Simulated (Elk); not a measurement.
# Dielectric function and optical constants of GaAs

Aim: the dielectric function of GaAs, and the optical constants that follow from it.

Program: Elk 11.2.3 (patched build). Level of theory: DFT, PBE, all-electron APW+lo, Dirac cores, scalar-relativistic bands, independent-particle optical response without local fields. Results are calculated unless marked as measured.

### Step 1. Starting point

Symmetry: F-43m, No. 216, cubic system. Conventional cell: a = 5.654 Å, b = 5.654 Å, c = 5.654 Å, α = 90.00°, β = 90.00°, γ = 90.00°. Nearest to As lie 4 Ga at 2.45 Å. Ga has 4 As at 2.45 Å nearest. Farther neighbours are not listed.

### Step 2. Ground state

First the ground state: is it a metal or has it a gap?

This step: DFT, PBE, all-electron APW+lo, Dirac cores, scalar-relativistic bands, ground state (Elk 11.2.3 (patched build)).

elk.in reads:

```
tasks
  0
  120

xctype
  20

nempty
  8

lorbcnd
  .true.

rgkmax
  7.0

swidth
  0.0018375

maxscl
  100

epsengy
  1e-05

sppath
  './'

avec
  0.0000000000 5.3419722954 5.3419722954
  5.3419722954 0.0000000000 5.3419722954
  5.3419722954 5.3419722954 0.0000000000

atoms
  2
  'As.in'
  1
  0.7500000000 0.7500000000 0.7500000000   0.000 0.000 0.000
  'Ga.in'
  1
  0.0000000000 0.0000000000 0.0000000000   0.000 0.000 0.000

ngridk
  8 8 8
```

Started as:

```
$ OMP_NUM_THREADS=2 elk
```

Numbers of over 12 decimals in the logs are rounded to 6 here.

What it wrote:

```text
┌─────────────────────────┐
│ Elk code version 11.2.3 │
└─────────────────────────┘

All units are atomic (Hartree, Bohr, etc.)

┌─────────────────────────────────────────────────┐
│ Ground-state run starting from atomic densities │
└─────────────────────────────────────────────────┘

Lattice vectors :
   0.000000000       5.341972295       5.341972295
   5.341972295       0.000000000       5.341972295
   5.341972295       5.341972295       0.000000000

Reciprocal lattice vectors :
 -0.5880960214      0.5880960214      0.5880960214
  0.5880960214     -0.5880960214      0.5880960214
  0.5880960214      0.5880960214     -0.5880960214

Unit cell volume      :    304.8841798
Brillouin zone volume :   0.8135883391

Muffin-tin inner radius fraction :   0.1000000000E-01

Nuclei treated as point charges

Species : 1 (As)
 parameters loaded from : As.in
 name : arsenic
 nuclear charge    :   -33.00000000
 electronic charge :    33.00000000
 atomic mass :    136573.7220
 muffin-tin radius :    2.288141857
 number of radial points in muffin-tin :    993
 inner part over the whole radius :   0.9844053869E-02
 number on inner part of muffin-tin    :    701
 approximate nuclear radius :   0.7712558785E-04
 number of mesh points to nuclear radius :    342
 atomic positions (lattice), magnetic fields (Cartesian) :
  1 :   0.00000000  0.00000000  0.00000000    0.00000000  0.00000000  0.00000000

Species : 2 (Ga)
 parameters loaded from : Ga.in
 name : gallium
 nuclear charge    :   -31.00000000
 electronic charge :    31.00000000
 atomic mass :    127097.2539
 muffin-tin radius :    2.288141857
 number of radial points in muffin-tin :    993
 inner part over the whole radius :   0.9935058634E-02
 number on inner part of muffin-tin    :    701
 approximate nuclear radius :   0.7562051033E-04
 number of mesh points to nuclear radius :    340
 atomic positions (lattice), magnetic fields (Cartesian) :
  1 :   0.25000000  0.25000000  0.25000000    0.00000000  0.00000000  0.00000000

Total number of atoms per unit cell :    2
Total muffin-tin volume :    100.3615690
 ratio of muffin-tin to unit cell volume :   0.3291793266

Spin treatment :
 spin-unpolarised

Number of Bravais lattice symmetries :   48
Number of crystal symmetries         :   24
Crystal has no inversion symmetry
Complex Hermitian eigensolver will be used

k-point grid :      8     8     8
k-point offset :    0.000000000       0.000000000       0.000000000
k-point set is reduced with full crystal symmetry group
Total number of k-points :       43

Muffin-tin radius times maximum |G+k| :    7.000000000
 using average radius
Maximum |G+k| for APW functions       :    3.059250884
Maximum (1/2)|G+k|²                   :    4.679507987
Maximum |G| for potential and density :    12.00000000
Constant for pseudocharge density :    7
 order of it for each species :   14  14
 order of it for pair densities of each species (exact exchange by exxq0 0: 14) :   10  10
Radial integration step length :    1

G-vector grid sizes :     30    30    30
Number of G-vectors :     8873

Maximum angular momentum used for
 APW functions            :    8
 outer part of muffin-tin :    6
 inner part of muffin-tin :    2

Total nuclear charge    :   -64.00000000
Total core charge       :    36.00000000
Total valence charge    :    28.00000000
Total excess charge     :    0.000000000
Total electronic charge :    64.00000000

Effective Wigner radius, rₛ :    1.043811560

Number of empty states         :     16
Total number of valence states :     31
Total number of core states    :     36

Conduction state local-orbitals added automatically
Third-order local-orbitals added for an l without core states : F
Total number of local-orbitals :    127

Exchange-correlation functional :     20     0     0
 Perdew-Burke-Ernzerhof, Phys. Rev. Lett. 77, 3865 (1996)
 gradient requirement :    1
 generalised gradient approximation (GGA)

Smearing type :    3
 Fermi-Dirac
Smearing width :   0.1837500000E-02
Effective electronic temperature (K) :    580.2366081

Mixing type :    3
 Broyden mixing, J. Phys. A: Math. Gen. 17, L317 (1984)

Kohn-Sham potential initialised from atomic data

┌──────────────────────────────┐
│ Self-consistent loop started │
└──────────────────────────────┘

┌─────────────────┐
│ Loop number : 1 │
└─────────────────┘

Energies :
 Fermi                       :     0.88384482281741E-01
 sum of occupied eigenvalues :     -2428.2945692045
 electron kinetic            :      4294.3030506357
 core electron kinetic       :      3978.7343923502
 Coulomb                     :     -8340.3286449059
 Coulomb potential           :     -6510.0371451027
 nuclear-nuclear             :     -516.65038873995
 electron-nuclear            :     -9148.0678475260
 Hartree                     :      1324.3895913601
 Madelung                    :     -5085.3100723545
 xc potential                :     -212.56047473749
 exchange                    :     -156.44669118300
 correlation                 :     -3.123363
 electron entropic           :    -0.53347361062973E-07
 total energy                :     -4205.5956481140

Density of states at Fermi energy :   0.1639471674E-02
 (states/Hartree/unit cell)

Estimated indirect band gap :   0.3104103743E-01
 from k-point 1 to k-point 1
Estimated direct band gap   :   0.3104103743E-01
 at k-point 1

Charges :
 core                        :    36.00000000
 valence                     :    28.00000000
 interstitial                :    3.219339117
 muffin-tins (core leakage)
  species : 1 (As)
   atom 1                    :    31.38205787     (  0.2847883574E-03)
  species : 2 (Ga)
   atom 1                    :    29.39860301     (  0.1405589039E-02)
 total in muffin-tins        :    60.78066088
 total calculated charge     :    63.99824381
 total charge                :    64.00000000
 error                       :   0.1756194391E-02

┌─────────────────┐
│ Loop number : 2 │
└─────────────────┘

Energies :
 Fermi                       :     0.89278400908221E-01
 sum of occupied eigenvalues :     -2428.2473977911
 electron kinetic            :      4294.1439863044
 core electron kinetic       :      3978.6261528927
 Coulomb                     :     -8340.3402723912
 Coulomb potential           :     -6510.0297270424
 nuclear-nuclear             :     -516.65038873995
 electron-nuclear            :     -9148.0977560798
 Hartree                     :      1324.4078724286
 Madelung                    :     -5085.3254088700
 xc potential                :     -212.36165705308
 exchange                    :     -156.44775516030
 correlation                 :     -3.123388
 electron entropic           :    -0.55659835436505E-07
 total energy                :     -4205.7674291916

Density of states at Fermi energy :   0.1719150170E-02
 (states/Hartree/unit cell)

Estimated indirect band gap :   0.3086590062E-01
 from k-point 1 to k-point 1
Estimated direct band gap   :   0.3086590062E-01
 at k-point 1

Charges :
 core                        :    36.00000000
 valence                     :    28.00000000
 interstitial                :    3.219589658
 muffin-tins (core leakage)
  species : 1 (As)
   atom 1                    :    31.37997998     (  0.2848382902E-03)
  species : 2 (Ga)
   atom 1                    :    29.40043037     (  0.1404496817E-02)
 total in muffin-tins        :    60.78041034
 total calculated charge     :    63.99824513
 total charge                :    64.00000000
 error                       :   0.1754867995E-02

RMS change in Kohn-Sham potential (target) :   0.1811723571     (  0.1000000000E-05)
Absolute change in total energy (target)   :   0.1717810776     (  0.1000000000E-04)

[... 13 loops left out ...]

┌──────────────────┐
│ Loop number : 16 │
└──────────────────┘

Energies :
 Fermi                       :     0.186387
 sum of occupied eigenvalues :     -2422.3977452405
 electron kinetic            :      4294.7139034208
 core electron kinetic       :      3978.3537745998
 Coulomb                     :     -8340.3516680876
 Coulomb potential           :     -6509.5088735198
 nuclear-nuclear             :     -516.65038873995
 electron-nuclear            :     -9148.5918937455
 Hartree                     :      1324.8906143978
 Madelung                    :     -5085.5972313277
 xc potential                :     -207.60277514151
 exchange                    :     -156.47390203829
 correlation                 :     -3.124388
 electron entropic           :    -0.91985772431946E-06
 total energy                :     -4205.2360558635

Density of states at Fermi energy :   0.4286611482E-01
 (states/Hartree/unit cell)

Estimated indirect band gap :   0.1897611627E-01
 from k-point 1 to k-point 1
Estimated direct band gap   :   0.1897611627E-01
 at k-point 1

Charges :
 core                        :    36.00000000
 valence                     :    28.00000000
 interstitial                :    3.231968935
 muffin-tins (core leakage)
  species : 1 (As)
   atom 1                    :    31.27862592     (  0.2836728873E-03)
  species : 2 (Ga)
   atom 1                    :    29.48940514     (  0.1356637285E-02)
 total in muffin-tins        :    60.76803107
 total calculated charge     :    63.99831037
 total charge                :    64.00000000
 error                       :   0.1689630378E-02

RMS change in Kohn-Sham potential (target) :   0.5289499480E-08 (  0.1000000000E-05)
Absolute change in total energy (target)   :   0.2867071998E-05 (  0.1000000000E-04)

Convergence targets achieved

┌──────────────────┐
│ Loop number : 17 │
└──────────────────┘

Energies :
 Fermi                       :     0.186387
 sum of occupied eigenvalues :     -2422.3977453322
 electron kinetic            :      4294.7139033330
 core electron kinetic       :      3978.3537745406
 Coulomb                     :     -8340.3516680545
 Coulomb potential           :     -6509.5088734623
 nuclear-nuclear             :     -516.65038873995
 electron-nuclear            :     -9148.5918937372
 Hartree                     :      1324.8906144227
 Madelung                    :     -5085.5972313233
 xc potential                :     -207.60277520287
 exchange                    :     -156.47390203775
 correlation                 :     -3.124388
 electron entropic           :    -0.91985764918672E-06
 total energy                :     -4205.2360559175

Density of states at Fermi energy :   0.4286611065E-01
 (states/Hartree/unit cell)

Estimated indirect band gap :   0.1897611664E-01
 from k-point 1 to k-point 1
Estimated direct band gap   :   0.1897611664E-01
 at k-point 1

Charges :
 core                        :    36.00000000
 valence                     :    28.00000000
 interstitial                :    3.231968926
 muffin-tins (core leakage)
  species : 1 (As)
   atom 1                    :    31.27862593     (  0.2836728890E-03)
  species : 2 (Ga)
   atom 1                    :    29.48940514     (  0.1356637284E-02)
 total in muffin-tins        :    60.76803107
 total calculated charge     :    63.99831037
 total charge                :    64.00000000
 error                       :   0.1689630381E-02

┌──────────────────────────────┐
│ Self-consistent loop stopped │
└──────────────────────────────┘

Warning : core states of species 1 leak from the muffin-tin :   0.2836728890E-03

Warning : core states of species 2 leak from the muffin-tin :   0.1356637284E-02

Wrote STATE.OUT
```

The job ended after 21 s (2 threads of Arm Neoverse V1, shared host; peak memory 0.06 GiB; 40 s of CPU time).

This step gave:

* total energy: -4205 Ha
* Fermi energy: 5.072 eV
* DOS at the Fermi level: 0.001575 states/eV/cell
* gap on the k-mesh: 0.5164 eV
* direct gap on the mesh: 0.5164 eV

There is a gap, 0.52 eV on this mesh (points off the mesh can give less), so no carriers' term is needed.

[end of part 1 of 2]

[Machine, clock and banner lines and Python warnings are left out of the logs.]

[Logs are printed without paths, hosts, clocks, repeated set-up lines and the standing remarks that a program may print on its own settings, such as how far it seeks lower states.]

[Hosts, paths, dates, database ids (printed as entryN), source tags and the programs' standing remarks are cut or masked in the printed files.]
